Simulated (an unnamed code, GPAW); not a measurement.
# STM contrast on Ca/Ir(111), part 2 of 3

Aim: Tersoff-Hamann images of Ca/Ir(111) at several biases.

GPAW 26.7.0 and the unnamed code; unnamed-code plane waves; slab in vacuum with a dipole correction, relaxation; PAW set soft_1 (the session's first sound run).

So far, lower work function (eV): step 2 (relaxing the atoms) 5.51.

## (3) The slab's potential

With the geometry fixed, the planar mean of the potential gives the vacuum level on each side.

This step: GPAW, PAW setups; slab in vacuum (GPAW 26.7.0).

Input file run.py:

```python
import json
import numpy as np
from ase import Atoms
from ase.dft.stm import STM
from gpaw import GPAW, PW

slab = Atoms(
    ['Ir', 'Ir', 'Ir', 'Ir', 'Ir', 'Ir', 'Ir', 'Ir', 'Ir', 'Ir', 'Ir', 'Ir', 'Ir', 'Ir', 'Ir', 'Ir', 'Ca'],
    positions=[
        [0.00000, 0.00000, 7.00000],
        [1.35765, 0.78384, 9.21703],
        [2.71666, 1.56846, 11.45789],
        [-0.02609, -0.01506, 13.66131],
        [1.35765, 2.35151, 7.00000],
        [2.71529, 3.13535, 9.21703],
        [4.07294, 3.91761, 11.45789],
        [1.35765, 2.38163, 13.66131],
        [2.71529, -0.00000, 7.00000],
        [4.07294, 0.78384, 9.21703],
        [5.42921, 1.56846, 11.45789],
        [2.74138, -0.01506, 13.66131],
        [4.07294, 2.35151, 7.00000],
        [5.43058, 3.13535, 9.21703],
        [6.78823, 3.91918, 11.38368],
        [4.07294, 2.35151, 13.71447],
        [1.35765, 0.78384, 15.99277]],
    cell=[[5.43058, -0.0, 0.0], [2.71529, 4.70302, 0.0], [0.0, 0.0, 23.58728]],
    pbc=[True, True, False])

slab.calc = GPAW(mode=PW(400), xc='PBE', kpts={'size': (7, 7, 1), 'gamma': True},
                 occupations={'name': 'fermi-dirac', 'width': 0.1}, nbands='160%',
                 convergence={'density': 1e-05}, maxiter=200,
                 poissonsolver={'dipolelayer': 'xy'},
                 symmetry={'tolerance': 1e-3}, txt='slab.txt')
result = {}
energy = slab.get_potential_energy()
fermi = slab.calc.get_fermi_level()
v = slab.calc.get_electrostatic_potential().mean((0, 1)) - fermi
n = slab.calc.get_pseudo_density().mean((0, 1))
L = slab.cell[2, 2]
z = np.arange(len(v)) * L / len(v)
low, high = slab.positions[:, 2].min(), slab.positions[:, 2].max()
below, above = np.interp([low - 4.8, high + 4.8], z, v)
slopes = [np.interp(x, z, np.gradient(v, z)) for x in (low - 4.8, high + 4.8)]
eps = np.array([[slab.calc.get_eigenvalues(k, s) for k in range(len(slab.calc.get_ibz_k_points()))]
                for s in range(slab.calc.get_number_of_spins())]) - fermi
top, bottom = eps[eps < 0].max(), eps[eps > 0].min()
dipole = slab.get_dipole_moment()[2]
print(f'energy {energy:.4f} eV, Fermi level {fermi:.4f} eV, dipole {dipole:.5f} e A')
print(f'potential 4.8 A off the faces, from the Fermi level: lower {below:.4f} eV, upper {above:.4f} eV')
print(f'slope of the potential there: lower {slopes[0]:.5f}, upper {slopes[1]:.5f} eV/A')
print(f'nearest levels on the mesh: {top:.4f} and {bottom:.4f} eV')
print('magnetic moment', round(slab.get_magnetic_moment(), 3))
result.update(energy=energy, fermi=fermi, dipole=dipole, below=below, above=above, slopes=slopes, edges=[top, bottom],
              z=z.tolist(), v=v.tolist(), n=n.tolist(), positions=slab.positions.tolist(),
              forces=slab.get_forces(apply_constraint=False).tolist(), moments=slab.get_magnetic_moments().tolist())

# Images need the states of the whole zone, up to time reversal
slab.calc = slab.calc.fixed_density(symmetry={'point_group': False}, txt='states.txt', nbands='250%',
                                    convergence={'bands': 'CBM+1.3'})
stm = STM(slab)
result['stm'] = []
for bias in [-1.0, 1.0]:
    height = high + 3.0
    current = stm.get_averaged_current(bias, height)
    x, y, h = stm.scan(bias, current)
    i, f = divmod(height / L * stm.ldos.shape[2], 1)
    I = abs((1 - f) * stm.ldos[:, :, int(i)] + f * stm.ldos[:, :, int(i) + 1])
    print(f'bias {bias} V: mean current at 3.0 A {current:.4e}, corrugation {np.ptp(h):.4f} A')
    result['stm'].append(dict(bias=bias, current=current, h=(h - high).tolist(), I=I.tolist()))
json.dump(result, open('result.json', 'w'))
```

Started as:

```console
> OMP_NUM_THREADS=1 OPENBLAS_NUM_THREADS=1 python run.py
```

Output:

```text
energy -146.0426 eV, Fermi level 3.7131 eV, dipole 0.47526 e A
potential 4.8 A off the faces, from the Fermi level: lower 5.5032 eV, upper 2.1281 eV
slope of the potential there: lower -0.00059, upper 0.01651 eV/A
nearest levels on the mesh: -0.0156 and 0.0016 eV
magnetic moment 0.0
bias -1.0 V: mean current at 3.0 A 2.3052e-04, corrugation 0.6717 A
bias 1.0 V: mean current at 3.0 A 4.2713e-03, corrugation 0.7862 A
```

Numbers from this step:

- dipole along the normal: 0.4753 e·Å
- levels nearest the Fermi level on the mesh: -0.01563, 0.001553 eV from the Fermi level
- upper work function: 2.128 eV
- lower work function: 5.503 eV
- corrugation -1: 0.6717 Å
- corrugation 1: 0.7862 Å

The electrostatic potential energy of an electron (without an applied field's), less the Fermi level, planar mean oscillates, so the rows of the table below give means over windows of 2.37 Å about each position, cut where the curve ends. Its maxima inside the range that stand out by 2 % of the span (Å: eV): 1.6: 5.50, 8.1: -1.75, 10.3: -1.96, 12.5: -1.66, 15.1: 1.71. Its minima: 7.1: -30.7, 9.3: -31.2, 11.5: -31.1, 13.7: -30.9, 16.0: -4.51.

The electrostatic potential energy of an electron (without an applied field's), less the Fermi level, planar mean by z; means over each step:

```
z (Å)  electrostatic potential energy of an electron (without an applied field's), less the Fermi level, planar mean (eV)
 1.19                                                                                                                5.37
 3.56                                                                                                                5.48
 5.93                                                                                                               -5.71
 8.29                                                                                                               -15.6
10.67                                                                                                               -15.3
13.04                                                                                                               -14.5
15.41                                                                                                               -2.11
17.77                                                                                                                1.13
20.14                                                                                                                2.10
22.52                                                                                                                2.21
```

The pseudo valence density, planar mean by z:

z (Å), pseudo valence density, planar mean (e/Å³) and a bar:
```
     0.00       0.00 
     0.63       0.00 
     1.26       0.00 
     1.90       0.00 
     2.53       0.00 
     3.16       0.00 
     3.79       0.00 
     4.42       0.00 
     5.05       0.02 
     5.69       0.10 #
     6.32       0.55 #######
     6.95       2.25 ##############################
     7.58       0.75 ##########
     8.21       0.39 #####
     8.85       1.29 #################
     9.48       1.70 #######################
    10.11       0.43 ######
    10.74       0.58 ########
    11.37       2.23 ##############################
    12.00       0.77 ##########
    12.64       0.38 #####
    13.27       1.18 ################
    13.90       1.82 ########################
    14.53       0.38 #####
    15.16       0.13 ##
    15.80       0.32 ####
    16.43       0.18 ##
    17.06       0.02 
    17.69       0.01 
    18.32       0.00 
    18.95       0.00 
    19.59       0.00 
    20.22       0.00 
    20.85       0.00 
    21.48       0.00 
    22.11       0.00 
    22.74       0.00 
    23.38       0.00
```

Tip height over the top atom over a1 and a2. Sample bias -1 V, constant current at the mean current 3.0 Å over the top atom.

Values in Å, 12 rows by 16 columns, each cell a mean:
```
2.96 3.05 3.12 3.17 3.19 3.19 3.15 3.09 3.01 2.92 2.82 2.74 2.70 2.71 2.77 2.86
2.83 2.91 2.99 3.05 3.09 3.10 3.08 3.04 2.98 2.90 2.82 2.74 2.68 2.66 2.69 2.74
2.75 2.81 2.87 2.93 2.96 2.99 2.99 2.97 2.93 2.88 2.82 2.76 2.71 2.68 2.68 2.70
2.76 2.79 2.81 2.84 2.87 2.89 2.90 2.89 2.88 2.86 2.82 2.80 2.77 2.75 2.75 2.75
2.87 2.86 2.85 2.85 2.84 2.83 2.83 2.83 2.83 2.83 2.84 2.84 2.85 2.86 2.87 2.87
3.00 2.99 2.96 2.93 2.89 2.86 2.82 2.81 2.80 2.82 2.85 2.88 2.92 2.95 2.98 3.00
3.13 3.12 3.10 3.05 3.00 2.94 2.88 2.83 2.81 2.81 2.85 2.90 2.96 3.03 3.08 3.11
3.22 3.23 3.21 3.17 3.12 3.05 2.97 2.89 2.84 2.82 2.85 2.90 2.97 3.06 3.13 3.18
3.26 3.29 3.30 3.27 3.22 3.15 3.07 2.97 2.90 2.85 2.84 2.88 2.95 3.05 3.13 3.20
3.26 3.30 3.32 3.32 3.28 3.23 3.14 3.05 2.95 2.87 2.83 2.84 2.90 2.99 3.09 3.18
3.20 3.26 3.30 3.32 3.30 3.26 3.18 3.09 3.00 2.90 2.82 2.80 2.83 2.91 3.01 3.10
3.10 3.18 3.24 3.27 3.27 3.25 3.19 3.11 3.02 2.91 2.82 2.76 2.75 2.81 2.89 2.99
```
Columns: a1 from 0 to 0.963; rows upwards: a2 from 0 to 0.963.

Local density of states summed over the bias window over a1 and a2. Sample bias -1 V, constant height 3.0 Å over the top atom.

Ten even steps from '_' (1.60 × 1e-4 arbitrary) to '@' (3.76 × 1e-4 arbitrary):
```
::--==++****######****++++==--::....____________....::
::::--==++++********++++====--::....______________....
..::::--====++++++++++====----::....________________..
....::::----============----::::....__________________
__......::::----------------::::....__________________
____......::::::--------::::::::....__________________
______........::::::::::::::::........________________
______............::::::::............________________
______....................................____________
......................................................
......................................................
::::::::::................................::::::::::::
--------::::::..........................::::::::------
======------::::::......................::::------====
++++++======----::::..................::::::----====++
******++++++====--::::................::::----====++++
**####******++====--::::..............::::----==++++**
############**++++==--::::............::::----==++****
##%%%%%%%%%%##**++++==--::::............::----==++**##
%%%%@@@@@@%%%%##**++====--::............::::--==++**##
%%%%@@@@@@@@@@%%##**++==--::::............::--==++**##
##%%@@@@@@@@@@%%%%##**++==--::............::::--==++**
##%%%%@@@@@@@@@@%%##**++==--::::............::--==++**
**##%%@@@@@@@@@@%%##**++==----::..............::--==++
++**##%%%%@@@@@@%%####**++==--::....______....::::--==
==++**##%%%%%%%%%%####**++==--::....________....::::--
--==++**####%%%%####****++==--::....__________....::::
```
Columns: a1 from 0 to 0.963; rows upwards: a2 from 0 to 0.963.

Tip height over the top atom over a1 and a2. Sample bias 1 V, constant current at the mean current 3.0 Å over the top atom.

Ten even steps from '_' (2.60 Å) to '@' (3.38 Å):
```
++++**####%%%%%%%%%%%%####**++==--::....____....::--==
==++++****##############****++==--::....________..::--
--====++******########****++++==--::....__________..::
::----==++++************++++====--::....____________..
..::----====++++++++++++++====----::....____________..
....::::----================------::....______________
......::::::--------------------::::......____________
........::::::::::----------::::::::::................
......::::::::::::::::::::::::::::::::::..............
::::::::::::::......................::::::::::::::::::
--------::::::::....................::::::------------
========----::::......________......::::------========
++++++++====----::......________....::::----====++++++
********++++====--::....________....::----====++++****
######******++====--::....______....::----==++++****##
############**++++==--::......__....::----==++****####
%%%%%%%%%%####****++==--::..........::----==++**####%%
%%%%@@@@%%%%%%##****++==--::........::----==++**####%%
%%@@@@@@@@@@%%%%##****++==--::......::::--==++**####%%
@@@@@@@@@@@@@@%%%%##**++====--::::..::::--==++**####%%
@@@@@@@@@@@@@@@@%%%%##**++==--::::::::::--==++****##%%
%%@@@@@@@@@@@@@@@@%%####**++==--::::::::::--==++**##%%
%%@@@@@@@@@@@@@@@@%%%%##**++==--::::::::::--==++****##
%%%%@@@@@@@@@@@@@@@@%%##****++==--::::..::::--==++**##
##%%%%@@@@@@@@@@@@@@%%####**++==--::......::----==++**
**##%%%%@@@@@@@@@@%%%%####**++==--::........::--==++++
****##%%%%%%@@@@%%%%%%####**++==--::..........::--==++
```
Columns: a1 from 0 to 0.963; rows upwards: a2 from 0 to 0.963.

Local density of states summed over the bias window over a1 and a2. Sample bias 1 V, constant height 3.0 Å over the top atom.

Ten even steps from '_' (3.20 × 1e-3 arbitrary) to '@' (6.75 × 1e-3 arbitrary):
```
::--==++******####****++====--::....____________....::
::::--====++++******++++==----::....______________....
..::::----====++++++++====----::....________________..
....::::------==========----::::....__________________
__......::::::------------::::::....__________________
____........::::::::::::::::::......__________________
________..........::::::............__________________
__________........................____________________
__________________..........__________________________
..........______________________________..............
..............________________________................
::::::::........______________________......::::::::::
------::::::......____________________....::::::------
======------::::....________________......::::------==
++++++====----::::....______________......::----======
******++++====----::....____________....::::--====++++
**####******++==----::....__________....::::--==++++**
############**++==----::....________....::::--==++****
##%%%%%%%%%%##**++==----::....________....::--==++**##
##%%@@@@@@%%%%##**++==--::::....______....::--==++**##
##%%@@@@@@@@@@%%##**++==--::......____....::::--==++**
##%%@@@@@@@@@@%%%%##**==----::....____......::--==++**
##%%%%@@@@@@@@@@%%##**++==--::......____....::----==**
**##%%@@@@@@@@@@%%##**++==--::::....______....::--==++
++**##%%%%@@@@@@%%####**++==--::....______....::::--==
==++**##%%%%%%%%%%####**++==--::....________....::::--
--==++**############****++==--::....__________....::::
```
Columns: a1 from 0 to 0.963; rows upwards: a2 from 0 to 0.963.

Force by atom:

```
atom  x (eV/Å)  y (eV/Å)  z (eV/Å)   size
 Ir1     0.030     0.017     0.176  0.179
 Ir2     0.000     0.000     0.034  0.034
 Ir3     0.003     0.002    -0.001  0.004
 Ir4    -0.016    -0.009    -0.060  0.063
 Ir5     0.000    -0.034     0.176  0.179
 Ir6     0.110    -0.064    -0.215  0.250
 Ir7     0.000    -0.004    -0.001  0.004
 Ir8     0.000     0.018    -0.060  0.063
 Ir9    -0.030     0.017     0.176  0.179
Ir10     0.000     0.127    -0.215  0.250
Ir11    -0.003     0.002    -0.001  0.004
Ir12     0.016    -0.009    -0.060  0.063
Ir13     0.000     0.000     0.224  0.224
Ir14    -0.110    -0.064    -0.215  0.250
Ir15     0.000     0.000     0.024  0.024
Ir16     0.000     0.000    -0.037  0.037
Ca17     0.000     0.000     0.058  0.058
```

The potential is flat to 0.02 eV/Å where it is read, so the vacuum is wide enough. The geometry is the other program's minimum; here the largest force on a free atom is 0.063 eV/Å.

(Continued in part 3 of 3.)

[Logs are printed without paths, hosts, clocks, repeated set-up lines and the standing remarks that a program may print on its own settings, such as how far it seeks lower states.]

[Hosts, paths, dates, database ids (printed as entryN), source tags and the programs' standing remarks are cut or masked in the printed files.]
